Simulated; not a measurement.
# Converging the field response of a BaF2 (111) film, part 2 of 3

Which settings does the induced dipole of a BaF2 (111) film need, and which can be cut?

Plane-wave DFT, PBE, built-in PAW (the session's first sound run).

So far, equivalent conductor thickness p/(ε₀AE) (Å): step 2 (single point, setting first choice) 6.29; step 5 (single point, box 26.9 Å (run 2)) 6.29; step 6 (single point, box 26.9 Å (run 3)) 6.39; step 7 (single point, box 26.9 Å (run 4)) 6.28; step 8 (run, box 26.9 Å (run 2)) 6.29.

## Step 9: Run, box 26.9 Å (run 3)

File input.yaml:

```yaml
crystal:
  lattice:
    - [4.38406204, 0.0, 0.0]
    - [-2.19203102, 3.7967091, 0.0]
    - [0.0, 0.0, 26.9489291724]
  atoms:
    - { symbol: F, position: [0.66666667, 0.33333333, 0.3339650322] }
    - { symbol: Ba, position: [0.33333333, 0.66666667, 0.3671720258] }
    - { symbol: F, position: [0.0, 0.0, 0.4003790193] }
    - { symbol: F, position: [0.33333333, 0.66666667, 0.4667930064] }
    - { symbol: Ba, position: [0.0, 0.0, 0.5] }
    - { symbol: F, position: [0.66666667, 0.33333333, 0.5332069936] }
    - { symbol: F, position: [0.0, 0.0, 0.5996209807] }
    - { symbol: Ba, position: [0.66666667, 0.33333333, 0.6328279742] }
    - { symbol: F, position: [0.33333333, 0.66666667, 0.6660349678] }
kpoints:
  mp_grid: { grid: [12, 12, 1] }
hamiltonian:
  xc: pbe
scf:
  occupations: { method: fixed }
  convergence: { dr2_threshold: 1.0e-10 }
efield:
  axis: 3
  dipole_correction: true
  ramp_position: 0.97
  ramp_width: 0.06
  amplitude: 0.1
output:
  write_potential: true
  write_density: true
  volumetric_format: npy
```

On the command line:

```
$ dft run input.yaml --threads 2 --pin off --max-ram 3072MiB --backend cpu --events-out ev --progress --plain --runs-dir out
```

Numbers of over 12 decimals in the logs are rounded to 6 here.

What it wrote:

```text
[...]
Crystal: 9 atoms, lattice volume = 448.565 Å³
Basis set: ecut = 420 eV, 8797 PW (Γ)
Bands: 45, of which v1, the nominal top of the filled ones, is band 36 counted from 1 (35 counted from 0)
Symmetry: 6 space group operations
k-points: 19 of 144 (time reversal used)
[...]
k-point 0: bands = [... 32 lower, -3.3927, -3.1616, -3.0589, -3.0589, 2.9196, 3.4507, 3.9537, 4.3495, ... 5 higher]
  k-point 1: bands = [... 32 lower, -3.3879, -3.1790, -3.0613, -3.0501, 3.0115, 3.5484, 4.0333, 4.4070, ... 5 higher]
  k-point 2: bands = [... 32 lower, -3.3770, -3.2099, -3.0677, -3.0312, 3.2598, 3.8159, 4.2567, 4.5176, ... 5 higher]
  k-point 18: bands = [... 32 lower, -3.4339, -3.1274, -3.0767, -3.0597, 4.1800, 4.3258, 4.6759, 5.0615, ... 5 higher]
[key lines of the parts left out:]
SCF converged after 12 iterations
Free energy (F): -22716.658470 eV
Fermi energy:    -2.981949 eV
Dipole field:    D = 0.023336 V/Å  (p = 0.057848 e·Å, saw-weighted, corrected)
```

Wall time 54 s (2 threads of Arm Neoverse N1, shared host); peak memory 0.78 GiB.

The dipole corresponds to a conductor 6.289 Å thick, -0.00 % from the first choice, at 2.9 times its CPU time.

## Step 10: Run, box 18.9 Å

The cell differs from the one that the last finished run ended in (c 26.949 → 18.949 Å).

input.yaml, the sections that differ from step 9:

```yaml
crystal:
  lattice:
    - [4.38406204, 0.0, 0.0]
    - [-2.19203102, 3.7967091, 0.0]
    - [0.0, 0.0, 18.9489291724]
  atoms:
    - { symbol: F, position: [0.66666667, 0.33333333, 0.2638671534] }
    - { symbol: Ba, position: [0.33333333, 0.66666667, 0.3110937227] }
    - { symbol: F, position: [0.0, 0.0, 0.358320292] }
    - { symbol: F, position: [0.33333333, 0.66666667, 0.4527734307] }
    - { symbol: Ba, position: [0.0, 0.0, 0.5] }
    - { symbol: F, position: [0.66666667, 0.33333333, 0.5472265693] }
    - { symbol: F, position: [0.0, 0.0, 0.641679708] }
    - { symbol: Ba, position: [0.66666667, 0.33333333, 0.6889062773] }
    - { symbol: F, position: [0.33333333, 0.66666667, 0.7361328466] }
kpoints:
  mp_grid: { grid: [6, 6, 1] }
# hamiltonian, scf, efield, output: as in step 9
```

What it wrote:

```text
[...]
Crystal: 9 atoms, lattice volume = 315.405 Å³
Basis set: ecut = 420 eV, 6225 PW (Γ)
Bands: 45, of which v1, the nominal top of the filled ones, is band 36 counted from 1 (35 counted from 0)
Symmetry: 6 space group operations
k-points: 7 of 36 (time reversal used)
[...]
k-point 0: bands = [... 32 lower, -1.5471, -1.3161, -1.2133, -1.2133, 4.7695, 5.3513, 5.9128, 7.0269, ... 5 higher]
  k-point 1: bands = [... 32 lower, -1.5314, -1.3643, -1.2221, -1.1856, 5.1167, 5.6992, 6.1859, 6.5877, ... 5 higher]
  k-point 2: bands = [... 32 lower, -1.5160, -1.3600, -1.2404, -1.1538, 5.8233, 6.0088, 6.3024, 6.5382, ... 5 higher]
  k-point 6: bands = [... 32 lower, -1.5884, -1.2817, -1.2310, -1.2141, 6.0257, 6.1715, 6.5208, 6.9058, ... 5 higher]
[key lines of the parts left out:]
SCF converged after 12 iterations
Free energy (F): -22716.658885 eV
Fermi energy:    -1.143032 eV
Dipole field:    D = 0.033184 V/Å  (p = 0.057840 e·Å, saw-weighted, corrected)
```

The job ended after 13 s (2 threads; peak memory 0.49 GiB; 25 s of CPU time).

The dipole corresponds to a conductor 6.288 Å thick, -0.01 % from the first choice, at 0.68 times its CPU time.

## Step 11: Run, box 22.9 Å

The cell differs from the one that the last finished run ended in (c 18.949 → 22.949 Å).

input.yaml, the sections that differ from step 10:

```yaml
crystal:
  lattice:
    - [4.38406204, 0.0, 0.0]
    - [-2.19203102, 3.7967091, 0.0]
    - [0.0, 0.0, 22.9489291724]
  atoms:
    - { symbol: F, position: [0.66666667, 0.33333333, 0.3050251255] }
    - { symbol: Ba, position: [0.33333333, 0.66666667, 0.3440201004] }
    - { symbol: F, position: [0.0, 0.0, 0.3830150753] }
    - { symbol: F, position: [0.33333333, 0.66666667, 0.4610050251] }
    - { symbol: Ba, position: [0.0, 0.0, 0.5] }
    - { symbol: F, position: [0.66666667, 0.33333333, 0.5389949749] }
    - { symbol: F, position: [0.0, 0.0, 0.6169849247] }
    - { symbol: Ba, position: [0.66666667, 0.33333333, 0.6559798996] }
    - { symbol: F, position: [0.33333333, 0.66666667, 0.6949748745] }
# kpoints, hamiltonian, scf, efield, output: as in step 10
```

What it wrote:

```text
[...]
Crystal: 9 atoms, lattice volume = 381.985 Å³
Basis set: ecut = 420 eV, 7499 PW (Γ)
Bands: 45, of which v1, the nominal top of the filled ones, is band 36 counted from 1 (35 counted from 0)
Symmetry: 6 space group operations
k-points: 7 of 36 (time reversal used)
[...]
k-point 0: bands = [... 32 lower, -2.6307, -2.3996, -2.2969, -2.2969, 3.6858, 4.2226, 4.8177, 5.4480, ... 5 higher]
  k-point 1: bands = [... 32 lower, -2.6150, -2.4479, -2.3057, -2.2691, 4.0279, 4.5847, 5.0969, 5.4819, ... 5 higher]
  k-point 2: bands = [... 32 lower, -2.5995, -2.4436, -2.3239, -2.2374, 4.7353, 4.9182, 5.2286, 5.4426, ... 5 higher]
  k-point 6: bands = [... 32 lower, -2.6719, -2.3653, -2.3146, -2.2977, 4.9395, 5.0853, 5.4392, 5.8246, ... 5 higher]
[key lines of the parts left out:]
SCF converged after 12 iterations
Free energy (F): -22716.658617 eV
Fermi energy:    -2.226573 eV
Dipole field:    D = 0.027404 V/Å  (p = 0.057850 e·Å, saw-weighted, corrected)
```

Wall time 15 s (2 threads); peak memory 0.55 GiB; 30 s of CPU time.

The dipole corresponds to a conductor 6.289 Å thick, +0.00 % from the first choice, at 0.82 times its CPU time.

## Step 12: Single point, box 34.9 Å

The cell differs from the one that the last finished run ended in (c 22.949 → 34.949 Å).

input.yaml, the sections that differ from step 11:

```yaml
crystal:
  lattice:
    - [4.38406204, 0.0, 0.0]
    - [-2.19203102, 3.7967091, 0.0]
    - [0.0, 0.0, 34.9489291724]
  atoms:
    - { symbol: F, position: [0.66666667, 0.33333333, 0.3719713395] }
    - { symbol: Ba, position: [0.33333333, 0.66666667, 0.3975770716] }
    - { symbol: F, position: [0.0, 0.0, 0.4231828037] }
    - { symbol: F, position: [0.33333333, 0.66666667, 0.4743942679] }
    - { symbol: Ba, position: [0.0, 0.0, 0.5] }
    - { symbol: F, position: [0.66666667, 0.33333333, 0.5256057321] }
    - { symbol: F, position: [0.0, 0.0, 0.5768171963] }
    - { symbol: Ba, position: [0.66666667, 0.33333333, 0.6024229284] }
    - { symbol: F, position: [0.33333333, 0.66666667, 0.6280286605] }
# kpoints, hamiltonian, scf, efield, output: as in step 11
```

What it wrote:

```text
[...]
Crystal: 9 atoms, lattice volume = 581.725 Å³
Basis set: ecut = 420 eV, 11475 PW (Γ)
Bands: 45, of which v1, the nominal top of the filled ones, is band 36 counted from 1 (35 counted from 0)
Symmetry: 6 space group operations
k-points: 7 of 36 (time reversal used)
[...]
k-point 0: bands = [... 32 lower, -4.3934, -4.1624, -4.0596, -4.0596, 1.9186, 2.4458, 2.7685, 3.1915, ... 5 higher]
  k-point 1: bands = [... 32 lower, -4.3776, -4.2106, -4.0684, -4.0318, 2.2585, 2.8122, 3.0652, 3.4120, ... 5 higher]
  k-point 2: bands = [... 32 lower, -4.3622, -4.2063, -4.0867, -4.0001, 2.9693, 3.1542, 3.4675, 3.6761, ... 5 higher]
  k-point 6: bands = [... 32 lower, -4.4347, -4.1280, -4.0773, -4.0604, 3.1777, 3.3235, 3.6765, 4.0619, ... 5 higher]
[key lines of the parts left out:]
SCF converged after 12 iterations
Free energy (F): -22716.658468 eV
Fermi energy:    -3.989275 eV
Dipole field:    D = 0.017993 V/Å  (p = 0.057843 e·Å, saw-weighted, corrected)
```

It took 24 s on 2 threads; peak memory 0.71 GiB; 48 s of CPU time.

The dipole corresponds to a conductor 6.288 Å thick, -0.01 % from the first choice, at 1.3 times its CPU time.

## Step 13: Run, box 26.9 Å (run 4)

input.yaml, the sections that differ from step 12:

```yaml
crystal:
  lattice:
    - [4.38406204, 0.0, 0.0]
    - [-2.19203102, 3.7967091, 0.0]
    - [0.0, 0.0, 26.9489291724]
  atoms:
    - { symbol: F, position: [0.66666667, 0.33333333, 0.3339650322] }
    - { symbol: Ba, position: [0.33333333, 0.66666667, 0.3671720258] }
    - { symbol: F, position: [0.0, 0.0, 0.4003790193] }
    - { symbol: F, position: [0.33333333, 0.66666667, 0.4667930064] }
    - { symbol: Ba, position: [0.0, 0.0, 0.5] }
    - { symbol: F, position: [0.66666667, 0.33333333, 0.5332069936] }
    - { symbol: F, position: [0.0, 0.0, 0.5996209807] }
    - { symbol: Ba, position: [0.66666667, 0.33333333, 0.6328279742] }
    - { symbol: F, position: [0.33333333, 0.66666667, 0.6660349678] }
efield:
  axis: 3
  dipole_correction: true
  ramp_position: 0.97
  ramp_width: 0.06
  amplitude: 0.005
# kpoints, hamiltonian, scf, output: as in step 12
```

What it wrote:

```text
[...]
Crystal: 9 atoms, lattice volume = 448.565 Å³
Basis set: ecut = 420 eV, 8797 PW (Γ)
Bands: 45, of which v1, the nominal top of the filled ones, is band 36 counted from 1 (35 counted from 0)
Symmetry: 6 space group operations
k-points: 7 of 36 (time reversal used)
[...]
k-point 0: bands = [... 32 lower, -3.2354, -3.2354, -3.2171, -3.2171, 3.0991, 3.3288, 4.1133, 4.5697, ... 5 higher]
  k-point 1: bands = [... 32 lower, -3.2444, -3.2276, -3.2157, -3.1944, 3.4893, 3.6339, 4.3801, 4.7034, ... 5 higher]
  k-point 2: bands = [... 32 lower, -3.2690, -3.2505, -3.1918, -3.1704, 4.1122, 4.2618, 4.3220, 4.6131, ... 5 higher]
  k-point 6: bands = [... 32 lower, -3.2712, -3.2564, -3.2479, -3.2377, 4.2515, 4.2588, 4.8607, 4.8800, ... 5 higher]
[key lines of the parts left out:]
SCF converged after 12 iterations
Free energy (F): -22716.655302 eV
Fermi energy:    -3.158036 eV
Dipole field:    D = 0.001167 V/Å  (p = 0.002892 e·Å, saw-weighted, corrected)
```

Run time: 19 s. Hardware: 2 threads; peak memory 0.6 GiB.

The dipole corresponds to a conductor 6.289 Å thick, -0.00 % from the first choice, at 0.99 times its CPU time.

## Step 14: Run, box 26.9 Å (run 5)

input.yaml: that of step 13 with these lines changed.

```diff
@@ -27,3 +27,3 @@
   ramp_width: 0.06
-  amplitude: 0.005
+  amplitude: 0.03
 output:
```

What it wrote:

```text
[...]
Crystal: 9 atoms, lattice volume = 448.565 Å³
Basis set: ecut = 420 eV, 8797 PW (Γ)
Bands: 45, of which v1, the nominal top of the filled ones, is band 36 counted from 1 (35 counted from 0)
Symmetry: 6 space group operations
k-points: 7 of 36 (time reversal used)
[...]
k-point 0: bands = [... 32 lower, -3.2764, -3.2764, -3.1760, -3.1760, 3.0761, 3.3471, 4.1024, 4.5254, ... 5 higher]
  k-point 1: bands = [... 32 lower, -3.2862, -3.2559, -3.1857, -3.1530, 3.4516, 3.6678, 4.3732, 4.6967, ... 5 higher]
  k-point 2: bands = [... 32 lower, -3.3116, -3.2351, -3.2077, -3.1266, 4.1003, 4.2285, 4.3590, 4.6182, ... 5 higher]
  k-point 6: bands = [... 32 lower, -3.3033, -3.2492, -3.2043, -3.1909, 4.2331, 4.2769, 4.8124, 4.9280, ... 5 higher]
[key lines of the parts left out:]
SCF converged after 12 iterations
Free energy (F): -22716.655555 eV
Fermi energy:    -3.113790 eV
Dipole field:    D = 0.007000 V/Å  (p = 0.017354 e·Å, saw-weighted, corrected)
```

It took 19 s on 2 threads; peak memory 0.61 GiB.

The dipole corresponds to a conductor 6.288 Å thick, -0.00 % from the first choice, at 1.00 times its CPU time.

## Step 15: Single point, box 26.9 Å (run 5)

input.yaml: that of step 14 with these lines changed.

```diff
@@ -27,3 +27,3 @@
   ramp_width: 0.06
-  amplitude: 0.03
+  amplitude: 0.3
 output:
```

What it wrote:

```text
[...]
Crystal: 9 atoms, lattice volume = 448.565 Å³
Basis set: ecut = 420 eV, 8797 PW (Γ)
Bands: 45, of which v1, the nominal top of the filled ones, is band 36 counted from 1 (35 counted from 0)
Symmetry: 6 space group operations
k-points: 7 of 36 (time reversal used)
[...]
k-point 0: bands = [... 32 lower, -3.6211, -2.7925, -2.7222, -2.7222, 2.2215, 2.8376, 3.6787, 4.2462, ... 5 higher]
  k-point 1: bands = [... 32 lower, -3.6111, -2.8661, -2.7280, -2.6768, 2.5207, 3.1507, 4.0638, 4.4559, ... 5 higher]
  k-point 2: bands = [... 32 lower, -3.5599, -2.8656, -2.7354, -2.6332, 3.3096, 3.9018, 4.0563, 4.5751, ... 5 higher]
  k-point 6: bands = [... 32 lower, -3.3982, -2.7769, -2.7113, -2.6853, 4.0169, 4.2749, 4.4471, 4.6753, ... 5 higher]
[key lines of the parts left out:]
SCF converged after 13 iterations
Free energy (F): -22716.681330 eV
Fermi energy:    -2.623318 eV
Dipole field:    D = 0.070033 V/Å  (p = 0.173607 e·Å, saw-weighted, corrected)
```

Run time: 20 s. Hardware: 2 threads; peak memory 0.61 GiB.

The dipole corresponds to a conductor 6.291 Å thick, +0.04 % from the first choice, at 1.1 times its CPU time.

## Step 16: Run, box 26.9 Å (run 6)

input.yaml: that of step 15 with these lines changed.

```diff
@@ -21,3 +21,3 @@
   occupations: { method: fixed }
-  convergence: { dr2_threshold: 1.0e-10 }
+  convergence: { dr2_threshold: 0.0001 }
 efield:
@@ -27,3 +27,3 @@
   ramp_width: 0.06
-  amplitude: 0.3
+  amplitude: 0.1
 output:
```

What it wrote:

```text
[...]
Crystal: 9 atoms, lattice volume = 448.565 Å³
Basis set: ecut = 420 eV, 8797 PW (Γ)
Bands: 45, of which v1, the nominal top of the filled ones, is band 36 counted from 1 (35 counted from 0)
Symmetry: 6 space group operations
k-points: 7 of 36 (time reversal used)
[...]
k-point 0: bands = [... 32 lower, -3.3958, -3.1653, -3.0625, -3.0625, 2.9187, 3.4492, 3.9536, 4.3487, ... 5 higher]
  k-point 1: bands = [... 32 lower, -3.3801, -3.2136, -3.0714, -3.0348, 3.2589, 3.8145, 4.2564, 4.5170, ... 5 higher]
  k-point 2: bands = [... 32 lower, -3.3648, -3.2092, -3.0896, -3.0031, 3.9688, 4.1550, 4.4668, 4.6770, ... 5 higher]
  k-point 6: bands = [... 32 lower, -3.4372, -3.1310, -3.0803, -3.0634, 4.1785, 4.3240, 4.6752, 5.0603, ... 5 higher]
[key lines of the parts left out:]
SCF converged after 8 iterations
Free energy (F): -22716.658179 eV
Fermi energy:    -2.992251 eV
Dipole field:    D = 0.023301 V/Å  (p = 0.057761 e·Å, saw-weighted, corrected)
```

Wall time 18 s (2 threads); peak memory 0.6 GiB; 35 s of CPU time.

The dipole corresponds to a conductor 6.279 Å thick, -0.15 % from the first choice, at 0.95 times its CPU time.

## Step 17: Run, box 26.9 Å (run 7)

input.yaml: that of step 16 with these lines changed.

```diff
@@ -21,3 +21,3 @@
   occupations: { method: fixed }
-  convergence: { dr2_threshold: 0.0001 }
+  convergence: { dr2_threshold: 1.0e-06 }
 efield:
```

What it wrote:

```text
[...]
Crystal: 9 atoms, lattice volume = 448.565 Å³
Basis set: ecut = 420 eV, 8797 PW (Γ)
Bands: 45, of which v1, the nominal top of the filled ones, is band 36 counted from 1 (35 counted from 0)
Symmetry: 6 space group operations
k-points: 7 of 36 (time reversal used)
[...]
k-point 0: bands = [... 32 lower, -3.3931, -3.1622, -3.0594, -3.0594, 2.9195, 3.4504, 3.9537, 4.3494, ... 5 higher]
  k-point 1: bands = [... 32 lower, -3.3774, -3.2105, -3.0682, -3.0317, 3.2596, 3.8157, 4.2566, 4.5175, ... 5 higher]
  k-point 2: bands = [... 32 lower, -3.3620, -3.2061, -3.0865, -3.0000, 3.9695, 4.1562, 4.4680, 4.6782, ... 5 higher]
  k-point 6: bands = [... 32 lower, -3.4343, -3.1279, -3.0772, -3.0602, 4.1798, 4.3256, 4.6758, 5.0614, ... 5 higher]
[key lines of the parts left out:]
SCF converged after 9 iterations
Free energy (F): -22716.658187 eV
Fermi energy:    -2.989123 eV
Dipole field:    D = 0.023328 V/Å  (p = 0.057829 e·Å, saw-weighted, corrected)
```

The job ended after 18 s (2 threads; peak memory 0.6 GiB; 36 s of CPU time).

The dipole corresponds to a conductor 6.287 Å thick, -0.03 % from the first choice, at 0.98 times its CPU time.

## Step 18: Run, box 26.9 Å (run 8)

input.yaml: that of step 17 with these lines changed.

```diff
@@ -21,3 +21,3 @@
   occupations: { method: fixed }
-  convergence: { dr2_threshold: 1.0e-06 }
+  convergence: { dr2_threshold: 1.0e-08 }
 efield:
```

What it wrote:

```text
[...]
Crystal: 9 atoms, lattice volume = 448.565 Å³
Basis set: ecut = 420 eV, 8797 PW (Γ)
Bands: 45, of which v1, the nominal top of the filled ones, is band 36 counted from 1 (35 counted from 0)
Symmetry: 6 space group operations
k-points: 7 of 36 (time reversal used)
[...]
k-point 0: bands = [... 32 lower, -3.3927, -3.1617, -3.0589, -3.0589, 2.9196, 3.4507, 3.9537, 4.3495, ... 5 higher]
  k-point 1: bands = [... 32 lower, -3.3770, -3.2100, -3.0678, -3.0312, 3.2598, 3.8159, 4.2566, 4.5176, ... 5 higher]
  k-point 2: bands = [... 32 lower, -3.3616, -3.2056, -3.0860, -2.9994, 3.9697, 4.1565, 4.4682, 4.6784, ... 5 higher]
  k-point 6: bands = [... 32 lower, -3.4339, -3.1274, -3.0767, -3.0597, 4.1800, 4.3258, 4.6759, 5.0615, ... 5 higher]
[key lines of the parts left out:]
SCF converged after 11 iterations
Free energy (F): -22716.658187 eV
Fermi energy:    -2.988608 eV
Dipole field:    D = 0.023336 V/Å  (p = 0.057847 e·Å, saw-weighted, corrected)
```

Wall time 19 s (2 threads); peak memory 0.6 GiB.

The dipole corresponds to a conductor 6.289 Å thick, -0.00 % from the first choice, at 0.99 times its CPU time.

## Step 19: Run, box 26.9 Å (run 9)

This step: plane-wave DFT, LDA, built-in PAW.

input.yaml: that of step 18 with these lines changed.

```diff
@@ -18,6 +18,6 @@
 hamiltonian:
-  xc: pbe
+  xc: lda
 scf:
   occupations: { method: fixed }
-  convergence: { dr2_threshold: 1.0e-08 }
+  convergence: { dr2_threshold: 1.0e-10 }
 efield:
```

What it wrote:

```text
[...]
Crystal: 9 atoms, lattice volume = 448.565 Å³
Basis set: ecut = 420 eV, 8797 PW (Γ)
Bands: 45, of which v1, the nominal top of the filled ones, is band 36 counted from 1 (35 counted from 0)
Symmetry: 6 space group operations
k-points: 7 of 36 (time reversal used)
[...]
k-point 0: bands = [... 32 lower, -3.7705, -3.5431, -3.4413, -3.4413, 2.5359, 3.0710, 3.7316, 4.1266, ... 5 higher]
  k-point 1: bands = [... 32 lower, -3.7497, -3.5974, -3.4500, -3.4077, 2.9620, 3.4303, 3.8984, 4.2004, ... 5 higher]
  k-point 2: bands = [... 32 lower, -3.7319, -3.5929, -3.4676, -3.3743, 3.5002, 3.7615, 3.9620, 4.3323, ... 5 higher]
  k-point 6: bands = [... 32 lower, -3.8076, -3.5129, -3.4573, -3.4381, 3.5636, 3.7075, 4.2342, 4.6101, ... 5 higher]
[key lines of the parts left out:]
SCF converged after 12 iterations
Free energy (F): -22118.911267 eV
Fermi energy:    -3.363494 eV
Dipole field:    D = 0.023475 V/Å  (p = 0.058192 e·Å, saw-weighted, corrected)
```

Elapsed: 19 s, on 2 threads; peak memory 0.59 GiB.

The dipole corresponds to a conductor 6.326 Å thick, +0.59 % from the first choice, at 1.00 times its CPU time.

(Part 2 of 3 ends here.)

[Logs are printed without paths, hosts, clocks, repeated set-up lines and the standing remarks that a program may print on its own settings, such as how far it seeks lower states.]

[Hosts, paths, dates, database ids (printed as entryN), source tags and the programs' standing remarks are cut or masked in the printed files.]

[Maps of the electrostatic potential energy from the program leave out the sawtooth potential of an applied field or a dipole correction, so their vacuum need not be flat; planar profiles and work functions include it.]
